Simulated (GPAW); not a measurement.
## Zr2CCl2 MXene monolayer in an electric field

Aim: the dipole that a field along the normal induces in Zr2CCl2 MXene monolayer.

Program: GPAW 26.7.0. Level of theory: GPAW, PAW setups; layer in a repeated cell with vacuum, relaxation of atoms and in-plane cell, in the first sound run; inputs show where later runs differ. Results are calculated unless marked as measured.

Report form: the programs' logs are mostly left out.

**1. Set-up**

The cell holds 5 atoms: 2 Cl, 2 Zr and 1 C. Its edges and angles: a = 3.289 Å, b = 3.289 Å, c = 22.133 Å, α = 90.0°, β = 90.0°, γ = 120.0°. Vacuum lies along c.

**2. Relaxation**

Forces are removed first; all later runs use this geometry.

The input, run.py:

```python
import json
import numpy as np
from ase import Atoms
from ase.filters import FrechetCellFilter
from ase.optimize import BFGS
from gpaw import GPAW, PW

slab = Atoms(
    ['Cl', 'Zr', 'C', 'Zr', 'Cl'],
    positions=[
        [-0.00000, 1.89891, 8.00000],
        [1.64450, 0.94945, 9.76867],
        [0.00000, 0.00000, 11.06642],
        [-0.00000, 1.89891, 12.36417],
        [1.64450, 0.94945, 14.13284]],
    cell=[[3.289, 0.0, 0.0], [-1.6445, 2.84836, 0.0], [0.0, 0.0, 22.1328]],
    pbc=[True, True, True])

slab.calc = GPAW(mode=PW(600), xc='PBE', kpts={'size': (12, 12, 1), 'gamma': True},
                 occupations={'name': 'fermi-dirac', 'width': 0.05}, nbands='160%',
                 convergence={'density': 1e-05}, maxiter=200,
                 symmetry={'tolerance': 1e-3}, txt='slab.txt')
result = {}
# The in-plane cell is free; stress needs a cell that repeats along all three vectors
path = []
opt = BFGS(FrechetCellFilter(slab, mask=[1, 1, 0, 0, 0, 1]), maxstep=0.2)
opt.attach(lambda: path.append((slab.get_potential_energy(), slab.positions.tolist(), slab.get_forces().tolist())))
result['relaxed'] = bool(opt.run(fmax=0.02, steps=45))
result['path'] = path
result['cell'] = slab.cell.tolist()
print('in-plane lattice', slab.cell.cellpar().round(4)[[0, 1, 5]])
energy = slab.get_potential_energy()
fermi = slab.calc.get_fermi_level()
v = slab.calc.get_electrostatic_potential().mean((0, 1)) - fermi
n = slab.calc.get_pseudo_density().mean((0, 1))
L = slab.cell[2, 2]
z = np.arange(len(v)) * L / len(v)
low, high = slab.positions[:, 2].min(), slab.positions[:, 2].max()
below, above = np.interp([low - 5.8, high + 5.8], z, v)
slopes = [np.interp(x, z, np.gradient(v, z)) for x in (low - 5.8, high + 5.8)]
eps = np.array([[slab.calc.get_eigenvalues(k, s) for k in range(len(slab.calc.get_ibz_k_points()))]
                for s in range(slab.calc.get_number_of_spins())]) - fermi
top, bottom = eps[eps < 0].max(), eps[eps > 0].min()
dipole = slab.get_dipole_moment()[2]
print(f'energy {energy:.4f} eV, Fermi level {fermi:.4f} eV, dipole {dipole:.5f} e A')
print(f'potential 5.8 A off the faces, from the Fermi level: lower {below:.4f} eV, upper {above:.4f} eV')
print(f'slope of the potential there: lower {slopes[0]:.5f}, upper {slopes[1]:.5f} eV/A')
print(f'nearest levels on the mesh: {top:.4f} and {bottom:.4f} eV')
print('magnetic moment', round(slab.get_magnetic_moment(), 3))
result.update(energy=energy, fermi=fermi, dipole=dipole, below=below, above=above, slopes=slopes, edges=[top, bottom],
              z=z.tolist(), v=v.tolist(), n=n.tolist(), positions=slab.positions.tolist(),
              forces=slab.get_forces(apply_constraint=False).tolist(), moments=slab.get_magnetic_moments().tolist())
json.dump(result, open('result.json', 'w'))
```

Launch:

```sh
$ OMP_NUM_THREADS=1 OPENBLAS_NUM_THREADS=1 python run.py
```

It took 15 min on 1 thread of Arm Neoverse V1, shared host; peak memory 0.48 GiB.

This step gave:

```yaml
dipole_along_the_normal: 7.04e-4 e·Å
levels_nearest_the_fermi_level_on_the_mesh: -0.1563, 0.01535 eV from the Fermi level
```

The electrostatic potential energy of an electron (without an applied field's), less the Fermi level, planar mean by z:

```csv
z (Å),"electrostatic potential energy of an electron (without an applied field's), less the Fermi level, planar mean (eV)"
0.0,4.32
0.5,4.32
1.0,4.32
1.5,4.32
2.0,4.32
2.5,4.32
3.0,4.33
3.5,4.33
4.0,4.33
4.5,4.33
5.0,4.32
5.5,4.32
6.0,4.29
6.5,4.13
7.0,3.22
7.5,-1.70
8.0,-15.7
8.5,-7.66
9.0,-4.60
9.5,-14.2
10.0,-19.0
10.5,-8.86
11.0,-10.4
11.5,-7.72
12.0,-16.6
12.5,-17.3
13.0,-6.13
13.5,-5.26
14.0,-16.3
14.5,-4.76
15.0,2.57
15.5,4.01
16.0,4.26
16.5,4.31
17.0,4.32
17.5,4.32
18.0,4.32
18.5,4.32
19.0,4.32
19.5,4.32
20.0,4.32
20.5,4.32
21.0,4.32
21.5,4.32
22.0,4.32
```

The pseudo valence density, planar mean oscillates, so the rows of the table below give means over windows of 1.41 Å about each position, cut where the curve ends. Its maxima inside the range that stand out by 2 % of the span (Å: e/Å³): 8.4: 0.488, 9.8: 1.06, 12.3: 1.06, 13.7: 0.488. Its minima: 9.0: 0.295, 11.1: 0.496, 13.2: 0.295.

Table of pseudo valence density, planar mean by z; means over each step:

```csv
z (Å),"pseudo valence density, planar mean (e/Å³)"
3.52,1.6e-6
4.93,1.5e-4
6.34,0.0184
7.75,0.358
9.16,0.522
10.57,0.634
11.98,0.739
13.39,0.408
14.80,0.231
16.21,0.00424
17.62,3.7e-5
```

The relaxation lowered the energy of the cell by 0.356 eV (energies extrapolated to zero smearing; the optimiser's log prints free energies). The largest force left on a free atom is 0.0059 eV/Å.

**3. Plane waves, PBE**

The work function is the vacuum plateau of the electrostatic potential less the Fermi level; a dipole layer lets the two faces have plateaus of their own.

This step: GPAW, PAW setups; slab in vacuum (GPAW 26.7.0).

The cell differs from the one that the last finished run ended in (c 22.133 → 21.968 Å).

Changes to run.py since step 2:

```diff
@@ -3,4 +3,2 @@
 from ase import Atoms
-from ase.filters import FrechetCellFilter
-from ase.optimize import BFGS
 from gpaw import GPAW, PW
@@ -10,23 +8,16 @@
     positions=[
-        [-0.00000, 1.89891, 8.00000],
-        [1.64450, 0.94945, 9.76867],
-        [0.00000, 0.00000, 11.06642],
-        [-0.00000, 1.89891, 12.36417],
-        [1.64450, 0.94945, 14.13284]],
-    cell=[[3.289, 0.0, 0.0], [-1.6445, 2.84836, 0.0], [0.0, 0.0, 22.1328]],
-    pbc=[True, True, True])
+        [-0.00000, 1.98339, 8.00000],
+        [1.71766, 0.99169, 9.78917],
+        [0.00000, 0.00000, 10.98407],
+        [-0.00000, 1.98339, 12.17897],
+        [1.71766, 0.99169, 13.96814]],
+    cell=[[3.43532, -0.0, 0.0], [-1.71766, 2.97508, 0.0], [0.0, 0.0, 21.9681]],
+    pbc=[True, True, False])
 
-slab.calc = GPAW(mode=PW(600), xc='PBE', kpts={'size': (12, 12, 1), 'gamma': True},
+slab.calc = GPAW(mode=PW(500), xc='PBE', kpts={'size': (12, 12, 1), 'gamma': True},
                  occupations={'name': 'fermi-dirac', 'width': 0.05}, nbands='160%',
                  convergence={'density': 1e-05}, maxiter=200,
+                 poissonsolver={'dipolelayer': 'xy'},
                  symmetry={'tolerance': 1e-3}, txt='slab.txt')
 result = {}
-# The in-plane cell is free; stress needs a cell that repeats along all three vectors
-path = []
-opt = BFGS(FrechetCellFilter(slab, mask=[1, 1, 0, 0, 0, 1]), maxstep=0.2)
-opt.attach(lambda: path.append((slab.get_potential_energy(), slab.positions.tolist(), slab.get_forces().tolist())))
-result['relaxed'] = bool(opt.run(fmax=0.02, steps=45))
-result['path'] = path
-result['cell'] = slab.cell.tolist()
-print('in-plane lattice', slab.cell.cellpar().round(4)[[0, 1, 5]])
 energy = slab.get_potential_energy()
```

Run time: 79 s. Hardware: 1 thread; peak memory 0.28 GiB.

This step gave:

| Quantity | Value |
| --- | --- |
| dipole along the normal | 7.00e-4 e·Å |
| levels nearest the Fermi level on the mesh | -0.1562, 0.01524 eV from the Fermi level |
| upper work function | 4.319 eV |
| lower work function | 4.331 eV |

The electrostatic potential energy of an electron (without an applied field's), less the Fermi level, planar mean oscillates, so the rows of the table below give means over windows of 1.83 Å about each position, cut where the curve ends. Its maxima inside the range that stand out by 2 % of the span (Å: eV): 8.8: -3.88, 10.6: -7.68, 11.4: -7.68, 13.2: -3.88. Its minima: 8.1: -16.4, 9.8: -20.0, 11.0: -10.7, 12.2: -20.0, 13.9: -16.4.

The electrostatic potential energy of an electron (without an applied field's), less the Fermi level, planar mean by z; means over each step:

z (Å), electrostatic potential energy of an electron (without an applied field's), less the Fermi level, planar mean (eV) and a bar from the least value:
```
     0.92        4.3 ##############################
     2.75        4.3 ##############################
     4.58        4.3 ##############################
     6.41        3.6 #############################
     8.23       -8.1 #########
    10.07      -13.1 
    11.89      -13.1 
    13.73       -8.2 ########
    15.55        3.6 #############################
    17.38        4.3 ##############################
    19.21        4.3 ##############################
    21.05        4.3 ##############################
```

The pseudo valence density, planar mean oscillates, so the rows of the table below give means over windows of 1.65 Å about each position, cut where the curve ends. Its maxima inside the range that stand out by 2 % of the span (Å: e/Å³): 8.2: 0.491, 9.9: 1.04, 12.1: 1.04, 13.7: 0.491. Its minima: 9.0: 0.296, 11.0: 0.496, 13.0: 0.296.

The pseudo valence density, planar mean by z; means over each step:

```csv
z (Å),"pseudo valence density, planar mean (e/Å³)"
4.12,1.7e-5
5.77,0.00439
7.42,0.280
9.07,0.553
10.72,0.580
12.37,0.656
14.02,0.390
15.67,0.0261
17.32,9.5e-5
```

The potential is flat to 5.7e-5 eV/Å where it is read, so the vacuum is wide enough.

**4. Field on**

A uniform field along the normal polarises the slab; the atoms stay fixed, so this is the electronic response alone.

Changes to run.py since step 3:

```diff
@@ -4,2 +4,3 @@
 from gpaw import GPAW, PW
+from gpaw.external import ConstantElectricField
 
@@ -20,2 +21,3 @@
                  poissonsolver={'dipolelayer': 'xy'},
+                 external=ConstantElectricField(-0.2, [0, 0, 1]),
                  symmetry={'tolerance': 1e-3}, txt='slab.txt')
```

Elapsed: 4.8 min, on 1 thread; peak memory 0.61 GiB.

This step gave:

```yaml
dipole_along_the_normal: -0.08092 e·Å
levels_nearest_the_fermi_level_on_the_mesh: -0.1562, 0.01527 eV from the Fermi level
potential_below_the_slab_the_applied_field_s_own_ramp_left_out: 3.610 eV from the Fermi level
potential_above_the_slab_the_applied_field_s_own_ramp_left_out: 5.043 eV from the Fermi level
```

The electrostatic potential energy of an electron (without an applied field's), less the Fermi level, planar mean oscillates, so the rows of the table below give means over windows of 1.83 Å about each position, cut where the curve ends. Its maxima inside the range that stand out by 2 % of the span (Å: eV): 8.8: -4.28, 10.6: -7.76, 11.4: -7.61, 13.2: -3.48, 20.9: 5.04. Its minima: 8.1: -17.0, 9.8: -20.2, 11.0: -10.7, 12.2: -19.7, 13.9: -15.9.

Table of electrostatic potential energy of an electron (without an applied field's), less the Fermi level, planar mean by z; means over each step:

```csv
z (Å),"electrostatic potential energy of an electron (without an applied field's), less the Fermi level, planar mean (eV)"
0.92,3.68
2.75,3.61
4.58,3.61
6.41,2.93
8.23,-8.63
10.07,-13.3
11.89,-12.9
13.73,-7.67
15.55,4.30
17.38,5.04
19.21,5.04
21.05,5.00
```

The dipole is now -0.0809 e Å, against 7.0e-4 in the run without a field.

**5. In a field**

Changes to run.py since step 4:

```diff
@@ -21,3 +21,3 @@
                  poissonsolver={'dipolelayer': 'xy'},
-                 external=ConstantElectricField(-0.2, [0, 0, 1]),
+                 external=ConstantElectricField(-0.1, [0, 0, 1]),
                  symmetry={'tolerance': 1e-3}, txt='slab.txt')
```

The job ended after 5.1 min (1 thread; peak memory 0.61 GiB).

Numbers from this step:

* dipole along the normal: -0.04046 e·Å
* levels nearest the Fermi level on the mesh: -0.1562, 0.01525 eV from the Fermi level
* potential below the slab, the applied field's own ramp left out: 3.967 eV from the Fermi level
* potential above the slab, the applied field's own ramp left out: 4.683 eV from the Fermi level

The electrostatic potential energy of an electron (without an applied field's), less the Fermi level, planar mean oscillates, so the rows of the table below give means over windows of 1.83 Å about each position, cut where the curve ends. Its maxima inside the range that stand out by 2 % of the span (Å: eV): 8.8: -4.08, 10.6: -7.72, 11.4: -7.65, 13.2: -3.68. Its minima: 8.1: -16.7, 9.8: -20.1, 11.0: -10.7, 12.2: -19.9, 13.9: -16.2.

Table of electrostatic potential energy of an electron (without an applied field's), less the Fermi level, planar mean by z; means over each step:

```csv
z (Å),"electrostatic potential energy of an electron (without an applied field's), less the Fermi level, planar mean (eV)"
0.92,4.00
2.75,3.97
4.58,3.97
6.41,3.28
8.23,-8.38
10.07,-13.2
11.89,-13.0
13.73,-7.92
15.55,3.95
17.38,4.68
19.21,4.68
21.05,4.66
```

The dipole is now -0.0405 e Å, against 7.0e-4 in the run without a field.

**6. In a field**

Changes to run.py since step 5:

```diff
@@ -21,3 +21,3 @@
                  poissonsolver={'dipolelayer': 'xy'},
-                 external=ConstantElectricField(-0.1, [0, 0, 1]),
+                 external=ConstantElectricField(-0.05, [0, 0, 1]),
                  symmetry={'tolerance': 1e-3}, txt='slab.txt')
```

Elapsed: 4.7 min, on 1 thread; peak memory 0.61 GiB.

**7. Field on**

Changes to run.py since step 6:

```diff
@@ -21,3 +21,3 @@
                  poissonsolver={'dipolelayer': 'xy'},
-                 external=ConstantElectricField(-0.05, [0, 0, 1]),
+                 external=ConstantElectricField(0.05, [0, 0, 1]),
                  symmetry={'tolerance': 1e-3}, txt='slab.txt')
```

Wall time 4.8 min (1 thread); peak memory 0.61 GiB.

The electrostatic potential energy of an electron (without an applied field's), less the Fermi level, planar mean by z:

```csv
z (Å),"electrostatic potential energy of an electron (without an applied field's), less the Fermi level, planar mean (eV)"
0.0,4.32
0.5,4.50
1.0,4.50
1.5,4.50
2.0,4.50
2.5,4.50
3.0,4.50
3.5,4.50
4.0,4.50
4.5,4.50
5.0,4.50
5.5,4.49
6.0,4.45
6.5,4.24
7.0,3.02
7.5,-3.30
8.0,-16.3
8.5,-5.89
9.0,-5.38
9.5,-16.1
10.0,-17.6
10.5,-8.00
11.0,-10.6
11.5,-8.32
12.0,-18.3
12.5,-15.5
13.0,-5.14
13.5,-6.74
14.0,-16.6
14.5,-2.92
15.0,2.84
15.5,3.91
16.0,4.10
16.5,4.14
17.0,4.14
17.5,4.15
18.0,4.15
18.5,4.15
19.0,4.15
19.5,4.15
20.0,4.15
20.5,4.15
21.0,4.15
21.5,4.15
```

**8. In a field**

Changes to run.py since step 7:

```diff
@@ -21,3 +21,3 @@
                  poissonsolver={'dipolelayer': 'xy'},
-                 external=ConstantElectricField(0.05, [0, 0, 1]),
+                 external=ConstantElectricField(0.1, [0, 0, 1]),
                  symmetry={'tolerance': 1e-3}, txt='slab.txt')
```

Wall time 5.1 min (1 thread); peak memory 0.61 GiB.

The dipole is now 0.0405 e Å, against 7.0e-4 in the run without a field.

**9. Field on**

Changes to run.py since step 8:

```diff
@@ -21,3 +21,3 @@
                  poissonsolver={'dipolelayer': 'xy'},
-                 external=ConstantElectricField(0.1, [0, 0, 1]),
+                 external=ConstantElectricField(0.2, [0, 0, 1]),
                  symmetry={'tolerance': 1e-3}, txt='slab.txt')
```

Wall time 4.8 min (1 thread); peak memory 0.61 GiB.

The electrostatic potential energy of an electron (without an applied field's), less the Fermi level, planar mean by z:

```csv
z (Å),"electrostatic potential energy of an electron (without an applied field's), less the Fermi level, planar mean (eV)"
0.0,4.33
0.5,5.04
1.0,5.04
1.5,5.04
2.0,5.04
2.5,5.04
3.0,5.04
3.5,5.04
4.0,5.04
4.5,5.04
5.0,5.04
5.5,5.03
6.0,4.99
6.5,4.77
7.0,3.53
7.5,-2.83
8.0,-15.9
8.5,-5.55
9.0,-5.10
9.5,-15.9
10.0,-17.4
10.5,-7.92
11.0,-10.6
11.5,-8.39
12.0,-18.4
12.5,-15.7
13.0,-5.42
13.5,-7.08
14.0,-17.0
14.5,-3.38
15.0,2.34
15.5,3.39
16.0,3.57
16.5,3.60
17.0,3.61
17.5,3.61
18.0,3.61
18.5,3.61
19.0,3.61
19.5,3.61
20.0,3.61
20.5,3.61
21.0,3.61
21.5,3.61
```

The dipole is now 0.0809 e Å, against 7.0e-4 in the run without a field.

**10. Field on**

Changes to run.py since step 9:

```diff
@@ -21,3 +21,3 @@
                  poissonsolver={'dipolelayer': 'xy'},
-                 external=ConstantElectricField(0.2, [0, 0, 1]),
+                 external=ConstantElectricField(0.3, [0, 0, 1]),
                  symmetry={'tolerance': 1e-3}, txt='slab.txt')
```

Wall time 5.1 min (1 thread); peak memory 0.61 GiB.

The dipole is now 0.121 e Å, against 7.0e-4 in the run without a field.

**11. The series**

The members are put on one axis.

This step: induced dipole against applied field (GPAW 26.7.0).

The dipole along the normal by field:

```csv
field (V/Å),dipole along the normal (e·Å)
-0.200,-0.0809
-0.100,-0.0405
-0.050,-0.0202
0.000,7.0e-4
0.050,0.0202
0.100,0.0405
0.200,0.0809
0.300,0.121
```

**12. A changed run**

One more run, with changed settings.

This step: GPAW, PAW setups; slab in vacuum (GPAW 26.7.0).

Changes to run.py since step 10:

```diff
@@ -4,3 +4,2 @@
 from gpaw import GPAW, PW
-from gpaw.external import ConstantElectricField
 
@@ -17,7 +16,6 @@
 
-slab.calc = GPAW(mode=PW(500), xc='PBE', kpts={'size': (12, 12, 1), 'gamma': True},
+slab.calc = GPAW(mode=PW(500), xc='pbe96', kpts={'size': (12, 12, 1), 'gamma': True},
                  occupations={'name': 'fermi-dirac', 'width': 0.05}, nbands='160%',
-                 convergence={'density': 1e-05}, maxiter=200,
+                 convergence={'density': 1e-05}, maxiter=75,
                  poissonsolver={'dipolelayer': 'xy'},
-                 external=ConstantElectricField(0.3, [0, 0, 1]),
                  symmetry={'tolerance': 1e-3}, txt='slab.txt')
```

Wall time 0.9 s (1 thread); peak memory 0.1 GiB.

The program refused the input before any cycle.

The program's message: “NameError: Unknown functional: pbe96.”

The change that led to it: xc = "pbe96".

**13. Outcome**

```
work function, upper and lower face            : 4.319 and 4.331 eV
dipole along the normal                        : 7.0e-4 e Å
induced dipole per field                       : 0.405 e Å per V/Å
out-of-plane polarisability per area, α/(ε0 A) : 7.16 Å
```

In words: The field induces 0.405 e Å per V/Å, a polarisable thickness α/(ε0 A) of 7.16 Å beside 5.97 Å between the outermost nuclei. A perfect conductor would give the distance between its two image planes; a dielectric of thickness t gives t(1 - 1/ε). The induced dipole is linear in the field over this range. The starting lattice was a guess from atomic radii; the relaxation moved it by 4 %. The small printed dipole stands for a step of -12 meV from the lower to the upper face, and the probes find -12 meV; values this small are near the numerical noise of both. The layer's cell and atoms come from the relaxation; spin-orbit coupling and temperature are left out.

[Logs are printed without paths, hosts, clocks, repeated set-up lines and the standing remarks that a program may print on its own settings, such as how far it seeks lower states.]

[Hosts, paths, dates, database ids (printed as entryN), source tags and the programs' standing remarks are cut or masked in the printed files.]
